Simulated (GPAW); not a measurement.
Records of electronic-structure calculations.

```xyz
5
Lattice="2.687 0.000 0.000 0.000 2.687 0.000 0.000 0.000 24.350" Properties=species:S:1:pos:R:3 subject="Mg/Rh(100): work function by functional and basis" method="GPAW, PAW setups; slab in vacuum (and 2 further levels or steps)" program="GPAW 26.7.0" settings_of_one_run="mode pw, cutoff 400 eV, PBE, k mesh (12, 12), fermi-dirac smearing, smearing width 0.1 eV, nbands 200, dipole on, probe 5.8 Å" cost="9 runs, 4.5 h in all on 1 thread of Arm Neoverse V1, shared host (the runs of this entry)" notes="The in-plane lattice was kept as typed, which isn’t the functional’s own and leaves some strain; spin-orbit coupling and temperature are left out." work_function_upper_and_lower_face="4.090 and 5.055 eV" dipole_along_the_normal="0.0385 e Å"
Rh    1.343    1.343    8.000
Rh    0.000    0.000    9.900
Rh    1.343    1.343   11.854
Rh    0.000    0.000   13.753
Mg    1.343    0.000   16.053
```

[Logs are printed without paths, hosts, clocks, repeated set-up lines and the standing remarks that a program may print on its own settings, such as how far it seeks lower states.]

[Hosts, paths, dates, database ids (printed as entryN), source tags and the programs' standing remarks are cut or masked in the printed files.]
